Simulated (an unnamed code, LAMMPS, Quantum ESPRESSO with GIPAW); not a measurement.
# 29Si and 27Al NMR of a model of silicon aluminium oxynitride glass

Wanted: shieldings and quadrupolar couplings for each kind of site. The system is a silicon aluminium oxynitride glass of 32 atoms, Si9Al2Ca2O11N8.

## Step 1: Making the glass

A disordered network takes many picoseconds of dynamics to form, which is cheap only with a classical potential.

3 SiO2, 2 Si3N4, 1 Al2O3 and 2 CaO are placed at random in a cube, melted at 3000 K and cooled at 20 K/ps under a pair potential with partial charges, then annealed from 600 K and put through a short minimisation. The parameters are a working set for making starting structures, not a validated force field for this composition.

The input, glass.data:

```
glass

32 atoms
5 atom types

0 7.3619 xlo xhi
0 7.3619 ylo yhi
0 7.3619 zlo zhi

Masses

1 28.085 # Si
2 26.982 # Al
3 40.078 # Ca
4 15.999 # O
5 14.007 # N

Atoms # charge

1 1 2.4000 0.5046 5.6409 6.8840
2 1 2.4000 5.5244 5.3870 6.5536
3 1 2.4000 0.5742 2.8159 6.9300
4 1 2.4000 5.8050 1.3718 2.9969
5 1 2.4000 3.2468 5.4842 4.5211
6 1 2.4000 2.3602 5.6751 1.6143
7 1 2.4000 6.2564 5.6830 1.2150
8 1 2.4000 3.8947 0.4477 1.5890
9 1 2.4000 6.5291 2.2162 0.9330
10 2 1.8000 3.6219 3.2838 6.8819
11 2 1.8000 0.3890 3.1702 2.0603
12 3 1.2000 0.0267 1.5497 5.6029
13 3 1.2000 1.6992 6.9603 7.3101
14 4 -1.2000 1.1861 0.1442 3.8613
15 4 -1.2000 2.9723 6.9616 3.4953
16 4 -1.2000 4.8418 3.4583 5.4244
17 4 -1.2000 4.2057 6.5894 6.4814
18 4 -1.2000 4.4234 1.1195 4.5949
19 4 -1.2000 6.4869 7.0545 4.8667
20 4 -1.2000 3.9274 2.2940 2.2830
21 4 -1.2000 6.8000 4.6285 5.3432
22 4 -1.2000 7.1341 7.2633 1.0986
23 4 -1.2000 7.1466 4.7421 2.9171
24 4 -1.2000 4.2963 4.2435 3.5729
[... 5 lines left out ...]
30 5 -1.8000 2.0138 2.2142 5.0464
31 5 -1.8000 5.2715 1.8028 6.3763
32 5 -1.8000 2.7143 3.7181 4.3526
```

The input, in.glass:

```
units metal
atom_style charge
boundary p p p
read_data glass.data
pair_style hybrid/overlay coul/dsf 0.25 8.0 pedone 5.5
pair_coeff * * coul/dsf
pair_coeff 1 1 pedone 0 1 1 20 # Si-Si
pair_coeff 1 2 pedone 0 1 1 20 # Si-Al
pair_coeff 1 3 pedone 0 1 1 20 # Si-Ca
pair_coeff 1 4 pedone 0.340554 2.0067 2.1 1 # Si-O
pair_coeff 1 5 pedone 0.44272 2.0067 2.2 1 # Si-N
pair_coeff 2 2 pedone 0 1 1 20 # Al-Al
pair_coeff 2 3 pedone 0 1 1 20 # Al-Ca
pair_coeff 2 4 pedone 0.361581 1.900442 2.164818 0.9 # Al-O
pair_coeff 2 5 pedone 0.470055 1.900442 2.264818 0.9 # Al-N
pair_coeff 3 3 pedone 0 1 1 20 # Ca-Ca
pair_coeff 3 4 pedone 0.030211 2.241334 2.923245 5 # Ca-O
pair_coeff 3 5 pedone 0.0392743 2.241334 3.023245 5 # Ca-N
pair_coeff 4 4 pedone 0.042395 1.379316 3.618701 22 # O-O
pair_coeff 4 5 pedone 0.042395 1.379316 3.763449 22 # O-N
pair_coeff 5 5 pedone 0.042395 1.379316 3.913987 22 # N-N
neigh_modify every 1 delay 0 check yes one 4000
minimize 1e-6 1e-6 300 3000
reset_timestep 0
timestep 0.001
velocity all create 3000 6326 mom yes rot yes
thermo_style custom step temp pe press vol density
thermo 5000
fix 1 all nvt temp 3000 3000 0.1
run 20000
unfix 1
timestep 0.002
thermo 5625
dump 1 all custom 13500 quench.dump id type xs ys zs
dump_modify 1 sort id
fix 2 all nvt temp 3000 300 0.1
run 67500
unfix 2
undump 1
thermo 2500
fix 3 all npt temp 600 300 0.1 iso 1.0 1.0 1.0
run 15000
unfix 3
fix 4 all box/relax iso 0.0
minimize 1e-10 1e-8 2000 20000
write_dump all custom final.dump id type xs ys zs modify sort id
```

Launch:

```console
lmp -in in.glass -log none -nocite
```

Numbers of over 12 decimals in the logs are rounded to 6 here.

The log of the run:

```text
LAMMPS
  orthogonal box = (0 0 0) to (7.3619 7.3619 7.3619)
  32 atoms
   Step          Temp          E_pair         E_mol          TotEng         Press
         0   0             -164.74343      0             -164.74343      875887.78
        97   0             -619.20258      0             -619.20258     -52561.773
97 steps with 32 atoms
Minimization stats:
  Stopping criterion = linesearch alpha is zero
  Energy initial, next-to-last, final =
     -164.743429121573  -619.202577512415  -619.202577512415
   Step          Temp          PotEng         Press          Volume        Density
         0   3000          -619.20258     -20380.965      398.9971       2.8089115
      5000   2601.8024     -607.6371       23429.734      398.9971       2.8089115
     10000   2876.5018     -611.8704      -66449.713      398.9971       2.8089115
     15000   2580.7399     -613.9675       41513.459      398.9971       2.8089115
     20000   3271.4699     -612.20483      7846.2389      398.9971       2.8089115
20000 steps with 32 atoms
   Step          Temp          PotEng         Press          Volume        Density
     20000   3271.4699     -612.20483      7846.2389      398.9971       2.8089115
     22500   2418.6165     -617.95262      21513.749      398.9971       2.8089115
     28125   2138.3207     -612.66811      27363.089      398.9971       2.8089115
     33750   1999.8589     -615.91599      8315.7894      398.9971       2.8089115
     39375   2214.6787     -616.25571     -16444.567      398.9971       2.8089115
     45000   1866.3228     -618.01374     -914.53934      398.9971       2.8089115
     50625   1214.3018     -619.37027      9721.3098      398.9971       2.8089115
     56250   1427.9489     -618.08881     -56399.442      398.9971       2.8089115
     61875   1208.3858     -620.64143      19842.824      398.9971       2.8089115
     67500   1132.2628     -621.01566     -31299.047      398.9971       2.8089115
     73125   1142.6338     -621.909        2862.7374      398.9971       2.8089115
     78750   563.10022     -622.58806     -29751.026      398.9971       2.8089115
     84375   421.22304     -623.97941     -17984.033      398.9971       2.8089115
     87500   281.67645     -624.03255     -22153.76       398.9971       2.8089115
67500 steps with 32 atoms
   Step          Temp          PotEng         Press          Volume        Density
     87500   281.67645     -624.03255     -22153.76       398.9971       2.8089115
     90000   535.8624      -623.46222      46067.904      379.2606       2.9550856
     92500   450.39033     -623.40714      22109.632      377.87058      2.9659561
     95000   532.21174     -623.86719     -5799.8183      385.57153      2.9067175
     97500   421.81459     -624.16413     -4220.085       379.745        2.9513161
    100000   349.03778     -624.1049      -6925.7263      375.1384       2.9875575
    102500   266.29261     -624.6832      -3574.1232      384.30332      2.9163098
15000 steps with 32 atoms
WARNING: Energy due to 1 extra global DOFs will be included in minimizer energies
   Step          Temp          PotEng         Press          Volume        Density
    102500   266.29261     -624.6832      -3574.1232      384.30332      2.9163098
    102552   266.29261     -625.63246      3102.7603      380.66759      2.9441633
52 steps with 32 atoms
Minimization stats:
  Stopping criterion = energy tolerance
  Energy initial, next-to-last, final =
     -624.683204179253   -625.63246122402  -625.632461243513
```

## Step 2: DFT relaxation

NMR parameters follow bond lengths and angles closely, so the start is relaxed by DFT first. Cell and atoms are free.

This step: DFT, PBE, plane waves, PAW, scalar-relativistic, relaxation; PAW set soft_1 (unnamed code).

The input, input.yaml:

```yaml
crystal:
  lattice:
    - [7.2473955934, 0.0, 0.0]
    - [0.0, 7.2473955934, 0.0]
    - [0.0, 0.0, 7.2473955934]
  atoms:
    - { symbol: Si, position: [0.999375, 0.673924, 0.221107] }
    - { symbol: Si, position: [0.312018, 0.149597, 0.282459] }
    - { symbol: Si, position: [0.03874, 0.203865, 0.952971] }
    - { symbol: Si, position: [0.354838, 0.73457, 0.43416] }
    - { symbol: Si, position: [0.688165, 0.080547, 0.817767] }
    - { symbol: Si, position: [0.640276, 0.447435, 0.304916] }
    - { symbol: Si, position: [0.746208, 0.751852, 0.558133] }
    - { symbol: Si, position: [0.410919, 0.352557, 0.948686] }
    - { symbol: Si, position: [0.764987, 0.515781, 0.911112] }
    - { symbol: Al, position: [0.07127, 0.792663, 0.815967] }
    - { symbol: Al, position: [0.303817, 0.049692, 0.678922] }
    - { symbol: Ca, position: [0.036682, 0.373705, 0.579703] }
    - { symbol: Ca, position: [0.786083, 0.064369, 0.26313] }
    - { symbol: O, position: [0.290242, 0.204444, 0.49551] }
    - { symbol: O, position: [0.380018, 0.931782, 0.320597] }
    - { symbol: O, position: [0.732655, 0.940015, 0.979069] }
    - { symbol: O, position: [0.193324, 0.382642, 0.899965] }
    - { symbol: O, position: [0.540396, 0.522199, 0.896357] }
    - { symbol: O, position: [0.288755, 0.801552, 0.637849] }
    - { symbol: O, position: [0.098033, 0.742855, 0.043279] }
    - { symbol: O, position: [0.181574, 0.613137, 0.355377] }
    - { symbol: O, position: [0.756849, 0.320374, 0.438624] }
    - { symbol: O, position: [0.684014, 0.956177, 0.621108] }
    - { symbol: O, position: [0.896618, 0.792732, 0.388247] }
    - { symbol: "N", position: [0.565051, 0.633713, 0.44246] }
    - { symbol: "N", position: [0.822663, 0.281454, 0.880894] }
    - { symbol: "N", position: [0.078025, 0.04183, 0.788741] }
    - { symbol: "N", position: [0.814501, 0.539939, 0.148996] }
    - { symbol: "N", position: [0.866503, 0.647197, 0.734938] }
    - { symbol: "N", position: [0.464699, 0.156137, 0.833286] }
    - { symbol: "N", position: [0.10688, 0.156743, 0.170988] }
    - { symbol: "N", position: [0.473271, 0.309013, 0.186878] }
  symmetry: { detect: false }
kpoints:
  mp_grid: { grid: [2, 2, 2] }
scf:
  occupations: { method: fermi_dirac, width: 0.05 }
hamiltonian:
  xc: pbe
  pseudopotentials: { kind: paw, paw: { folder: soft_1 } }
output:
  forces: true
  stress: true
relax:
  f_tol: 0.04
  max_steps: 100
  escape_saddle: false
  cell: { stress_tol: 0.4, fix: [] }
```

Launch:

```console
dft run input.yaml --threads 4 --pin off --max-ram 14336MiB --backend cpu --events-out ev --progress --plain --runs-dir out
```

The log of the run:

```text
Engine: dft, aarch64-unknown-linux-gnu
Pseudopotentials: kind: paw
Pseudopotential: Si, paw, valence charge 4, recommended cutoff 420 eV (normal), soft_1/Si.paw
Pseudopotential: Al, paw, valence charge 3, recommended cutoff 420 eV (normal), soft_1/Al.paw
Pseudopotential: Ca, paw, valence charge 10, recommended cutoff 420 eV (normal), soft_1/Ca.paw
Pseudopotential: O, paw, valence charge 6, recommended cutoff 420 eV (normal), soft_1/O.paw
Pseudopotential: N, paw, valence charge 5, recommended cutoff 420 eV (normal), soft_1/N.paw
Functional definition: PBE
  parameter kappa = 0.804
  parameter beta = 0.066725
  exchange = pbe_x(kappa = kappa, mu = beta*pi^2/3)
  correlation = pbe_c(beta = beta)
Crystal: 32 atoms, lattice volume = 380.668 Å³
Basis set: ecut = 420 eV, 7441 PW (Γ), exchange–correlation on 100×100×100 points (8 copies of the dense FFT grid, shifted against one another)
Bands: 116, of which v1, the nominal top of the filled ones, is band 84 counted from 1 (83 counted from 0)
Symmetry: 1 space group operations
k-points: 8
Non-local potential: Si, projectors of the file, l = 0: 2, l = 1: 2, l = 2: 1
Non-local potential: Al, projectors of the file, l = 0: 2, l = 1: 2, l = 2: 1
Non-local potential: Ca, projectors of the file, l = 0: 3, l = 1: 2, l = 2: 2
Non-local potential: O, projectors of the file, l = 0: 2, l = 1: 2, l = 2: 1
Non-local potential: N, projectors of the file, l = 0: 2, l = 1: 2, l = 2: 1
PAW form: soft (Blöchl's): semilocal exchange-correlation on the pseudo side does not see the compensation charge
PAW one-centre angular grid: Si, 110 points (default); XC on 64 Gauss nodes
PAW one-centre angular grid: Al, 110 points (default); XC on 64 Gauss nodes
PAW one-centre angular grid: Ca, 110 points (default); XC on 64 Gauss nodes
PAW one-centre angular grid: O, 110 points (default); XC on 64 Gauss nodes
PAW one-centre angular grid: N, 110 points (default); XC on 64 Gauss nodes
Initial density: superposition of atomic densities (chi_scale 0.1, normalization cell, long waves kept (reshape's long-wave potential 0.41 eV rms))
Initial wavefunctions: pseudopotential atomic-orbital guess
Functional: x = pbe(κ = 0.804, μ = 0.219515), c = pbe(β = 0.066725)
SCF iter   1: F=—  HF=-19806.131406 eV  |F-HF|=—  |Δ(HF+E_count)|=         —  Δρ=1.27e-1  dr2=8.41e1  ethr=3.10e-3  ⟨swp⟩=12.1  Hψ=5488  notcnv=0  defer=94
preconditioner: auto → Resta (q_TF=auto, 2.381 Å⁻¹)  ε∞=4.0  [insulator: Δε(μ)=2.472 eV  Ē_g=13.621 eV  σ=0.050 eV  W_gap=1.00  n_scr=80 (ndim 8)  ℏωp=23.5 eV  f_vac=0.012  D(μ)=0.00/eV (n_scr^D=0)  ε∞_Penn≈4.0]
SCF iter   2: F=—  HF=-19782.397572 eV  |F-HF|=—  |Δ(HF+E_count)|=    2.37e1  Δρ=4.65e-2  dr2=1.11e1  ethr=3.10e-3  ⟨swp⟩=3.2  Hψ=2039  notcnv=0  defer=179
SCF iter   3: F=—  HF=-19779.704871 eV  |F-HF|=—  |Δ(HF+E_count)|=    2.69e0  Δρ=2.12e-2  dr2=2.43e0  ethr=3.10e-3  ⟨swp⟩=4.1  Hψ=2646  notcnv=0  defer=213
SCF iter   4: F=—  HF=-19779.176912 eV  |F-HF|=—  |Δ(HF+E_count)|=   5.28e-1  Δρ=7.33e-3  dr2=2.10e-1  ethr=1.45e-3  ⟨swp⟩=5.4  Hψ=2194  notcnv=0  defer=206
SCF iter   5: F=—  HF=-19779.160514 eV  |F-HF|=—  |Δ(HF+E_count)|=   1.64e-2  Δρ=3.09e-3  dr2=3.44e-2  ethr=1.25e-4  ⟨swp⟩=3.8  Hψ=1467  notcnv=0  defer=203
SCF iter   6: F=—  HF=-19779.167349 eV  |F-HF|=—  |Δ(HF+E_count)|=   6.83e-3  Δρ=9.74e-4  dr2=4.35e-3  ethr=2.05e-5  ⟨swp⟩=2.5  Hψ=1478  notcnv=0  defer=201
SCF iter   7: F=—  HF=-19779.170028 eV  |F-HF|=—  |Δ(HF+E_count)|=   2.68e-3  Δρ=6.39e-4  dr2=1.35e-3  ethr=2.59e-6  ⟨swp⟩=2.0  Hψ=1255  notcnv=0  defer=201
SCF iter   8: F=—  HF=-19779.170125 eV  |F-HF|=—  |Δ(HF+E_count)|=   9.77e-5  Δρ=1.52e-4  dr2=1.07e-4  ethr=8.04e-7  ⟨swp⟩=2.0  Hψ=1297  notcnv=0  defer=201
SCF iter   9: F=—  HF=-19779.170264 eV  |F-HF|=—  |Δ(HF+E_count)|=   1.39e-4  Δρ=7.73e-5  dr2=2.15e-5  ethr=6.38e-8  ⟨swp⟩=2.0  Hψ=1361  notcnv=0  defer=201
[...]
SCF converged after 5 iterations
Free energy (F): -19780.822283 eV
Harris-Foulkes:  -19780.822283 eV  (|F-HF|=7.62e-9)
Internal energy: -19780.822283 eV  (E = F + TS)
E sigma→0 (E₀):  -19780.822283 eV
Fermi energy:    7.937772 eV
--- Per-component energies (eV) ---
  E_band       = -470.731625
  E_kinetic    = 3897.419940
  E_local      = -8503.882080  (includes V_loc(G=0)·N_el)
  E_nonlocal   = 1244.065233
  E_hartree    = 3075.473324
  E_xc         = -2124.245094
  E_vxc        = -2442.540806  (∫ρ·V_xc dr)
  E_paw        = -10097.974339  (= ΣΔE_a)
  E_vpaw       = -816.756798  (= ΣTr[D̂ρ^β])
  E_aug_tail   = 0.016240  (compensation charges beyond the density's cutoff)
  E_ewald      = -7271.695506
  E_smearing   = -0.000000  (= −TS)
  E_closure    = 0.000000  (closes the sum)
  Σ components = -19780.822283   (vs F -19780.822283, Δ=0.00e0)
--- Forces (eV/Å), atoms counted from 1 ---
  atom   1  Si     0.00828333    -0.00499608    -0.00654236
  atom   2  Si    -0.00381046    -0.00258198    -0.02856483
  atom   3  Si     0.01249412    -0.00604998    -0.00147320
  atom   4  Si    -0.00864116     0.00788305     0.00799914
  atom   5  Si     0.00336646    -0.00532807    -0.00738924
  atom   6  Si     0.00032054    -0.00040888    -0.00647189
  atom   7  Si    -0.00396990     0.00785449     0.00359661
  atom   8  Si    -0.00570641    -0.00218449    -0.00094827
  atom   9  Si     0.00505408     0.00056277    -0.00770677
  atom  10  Al    -0.00758145    -0.00271813     0.01106382
  atom  11  Al     0.00858715    -0.00176922     0.00182627
  atom  12  Ca    -0.01180993     0.01081179    -0.00014514
  atom  13  Ca    -0.00448725     0.00089145    -0.00443610
  atom  14  O      0.00855255    -0.00473069     0.00185776
[...]
atom  28  N     -0.00194356     0.00476220    -0.00141813
  atom  29  N      0.00280020    -0.00583216    -0.00132750
  atom  30  N     -0.00219018     0.00190284     0.00421591
  atom  31  N     -0.00828423    -0.00076625     0.00533995
  atom  32  N      0.00899998     0.00059924     0.00764419
  max |Σ_I F_I| component: 5.86e-6 eV/Å
--- Stress (GPa, compression-positive) ---
        0.101884      -0.198561      -0.035884
       -0.198546       0.194663      -0.003228
       -0.035892      -0.003219       0.044803
  P = ⅓ Tr σ = 0.1138 GPa (1.138 kbar)
--- Relaxed structure (7 steps of the walk, 7 accepted, 1 SCFs on fresh bases) ---
  F+E_penalty+E_count = -19780.82228260 eV   max|allowed force component| = 2.856e-2 eV/Å   (the final SCF, on the basis selected at the relaxed cell)
  cell:  # Å, volume = 385.3668 Å³
    - [7.232255, -0.254544, -0.035815]
    - [-0.254544, 7.364190, -0.00458879]
    - [-0.035815, -0.00458879, 7.244611]
  atoms:
    - { symbol: Si, position: [0.997813, 0.675546, 0.222946] }
    - { symbol: Si, position: [0.293196, 0.153476, 0.282640] }
    - { symbol: Si, position: [0.047640, 0.198088, 0.955455] }
    - { symbol: Si, position: [0.351366, 0.745575, 0.430740] }
    - { symbol: Si, position: [0.693946, 0.072633, 0.832304] }
    - { symbol: Si, position: [0.635636, 0.454215, 0.303292] }
    - { symbol: Si, position: [0.751129, 0.749149, 0.561504] }
    - { symbol: Si, position: [0.422437, 0.336387, 0.947046] }
    - { symbol: Si, position: [0.772780, 0.502209, 0.905735] }
    - { symbol: Al, position: [0.064834, 0.805255, 0.820841] }
    - { symbol: Al, position: [0.301464, 0.057210, 0.678402] }
    - { symbol: Ca, position: [0.026606, 0.362173, 0.580631] }
    - { symbol: Ca, position: [0.758589, 0.059457, 0.271253] }
    - { symbol: O, position: [0.284184, 0.215907, 0.498440] }
    - { symbol: O, position: [0.382533, 0.941321, 0.312370] }
    - { symbol: O, position: [0.749095, 0.938593, 0.993938] }
    - { symbol: O, position: [0.204861, 0.374549, 0.894137] }
    - { symbol: O, position: [0.548689, 0.514781, 0.875371] }
    - { symbol: O, position: [0.282804, 0.808739, 0.639760] }
    - { symbol: O, position: [0.111733, 0.750137, 0.047859] }
    - { symbol: O, position: [0.174379, 0.602921, 0.357048] }
    - { symbol: O, position: [0.752301, 0.328335, 0.437544] }
    - { symbol: O, position: [0.693931, 0.955086, 0.623839] }
    - { symbol: O, position: [0.902868, 0.802837, 0.388445] }
    - { symbol: N, position: [0.559925, 0.639965, 0.439249] }
    - { symbol: N, position: [0.837622, 0.279797, 0.871166] }
    - { symbol: N, position: [0.074960, 0.045917, 0.782870] }
    - { symbol: N, position: [0.807778, 0.543480, 0.143031] }
    - { symbol: N, position: [0.875843, 0.640195, 0.730206] }
    - { symbol: N, position: [0.476623, 0.143804, 0.837788] }
    - { symbol: N, position: [0.083868, 0.155320, 0.181355] }
    - { symbol: N, position: [0.466012, 0.311434, 0.184990] }
```

Run time: 48 s. Hardware: 4 threads of Arm Neoverse V1, shared host; peak memory 1.3 GiB.

The steps of the relaxation:

```
step  energy less that of the first step (eV)  largest force component (eV/Å)  pressure (GPa)  volume (Å³)
   1                                   0.0000                          2.4910            4.04       380.67
   2                                  -1.1171                          1.3491            1.76       386.21
   3                                  -1.5205                          0.6605            0.04       386.80
   4                                  -1.5664                          0.6934            0.10       385.57
   5                                  -1.6226                          0.1490            0.07       385.30
   6                                  -1.6257                          0.0498           -0.02       385.48
   7                                  -1.6270                          0.0285            0.00       385.37
  8*                                  -1.6530                          0.0286            0.11       385.37
```

Relaxation steps marked * repeat the geometry before them on a plane-wave basis chosen anew for their cell, so energy and pressure can jump there.

| cell as run | before | after | change |
| --- | --- | --- | --- |
| a (Å) | 7.247 | 7.237 | -0.1 % |
| b (Å) | 7.247 | 7.369 | +1.7 % |
| c (Å) | 7.247 | 7.245 | -0.0 % |
| α (°) | 90.00 | 90.06 | +0.1 % |
| β (°) | 90.00 | 90.57 | +0.6 % |
| γ (°) | 90.00 | 94.00 | +4.4 % |
| volume (Å³/atom) | 11.90 | 12.04 | +1.2 % |

The atoms that moved most (Å, as changes of fractional coordinates times the final cell):

| atom | dx | dy | dz | length |
| --- | --- | --- | --- | --- |
| Ca13 | -0.198 | -0.029 | 0.060 | 0.209 |
| N31 | -0.166 | -0.005 | 0.076 | 0.183 |
| O18 | 0.063 | -0.057 | -0.152 | 0.174 |
| O16 | 0.119 | -0.015 | 0.107 | 0.161 |
| Si8 | 0.087 | -0.122 | -0.012 | 0.151 |
| Si2 | -0.137 | 0.033 | 0.002 | 0.141 |
| N30 | 0.089 | -0.094 | 0.032 | 0.133 |
| N26 | 0.109 | -0.016 | -0.071 | 0.131 |

The relaxed structure:

```xyz
32
Lattice="7.2323 -0.2545 -0.0358 -0.2545 7.3642 -0.0046 -0.0358 -0.0046 7.2446" Properties=species:S:1:pos:R:3 pbc="T T T"
Si    7.0365    4.7198    1.5763
Si    2.0713    1.0543    2.0364
Si    0.2599    1.4422    6.9193
Si    2.3360    5.3991    3.1045
Si    4.9705    0.3544    6.0045
Si    4.4706    3.1817    2.1724
Si    5.2216    5.3231    4.0375
Si    2.9356    2.3653    6.8443
Si    5.4287    3.4975    6.5317
Al    0.2345    5.9098    5.9407
Al    2.1414    0.3415    4.9037
Ca    0.0794    2.6577    4.2038
Ca    5.4615    0.2435    1.9377
O     1.9825    1.5154    3.5998
O     2.5158    6.8333    2.2450
O     5.1431    6.7167    7.1696
O     1.3542    2.7020    6.4686
O     3.8059    3.6473    6.3197
O     1.8165    5.8808    4.6210
O     0.6154    5.4955    0.3393
O     1.0949    4.3940    2.5777
O     5.3416    2.2244    3.1414
O     4.7532    6.8539    4.4902
O     6.3115    5.6806    2.7781
N     3.8709    4.5683    3.1592
N     5.9555    1.8433    6.2800
N     0.5024    0.3155    5.6687
N     5.6986    3.7960    1.0048
N     6.1452    4.4882    5.2557
N     3.3804    0.9338    6.0517
N     0.5605    1.1216    1.3101
N     3.2844    2.1740    1.3221
```

[end of part 1 of 3]

[Banner, clock, file and message-heading lines were taken out of the pw.x and gipaw.x logs.]

[Logs are printed without paths, hosts, clocks, repeated set-up lines and the standing remarks that a program may print on its own settings, such as how far it seeks lower states.]

[Hosts, paths, dates, database ids (printed as entryN), source tags and the programs' standing remarks are cut or masked in the printed files.]

[Where a shifted k mesh is named, it is that of the shielding runs; field gradients and relaxations by the unnamed code can have run on the unshifted mesh.]

[This study's Quantum ESPRESSO runs used a patched development version (8.0dev).]
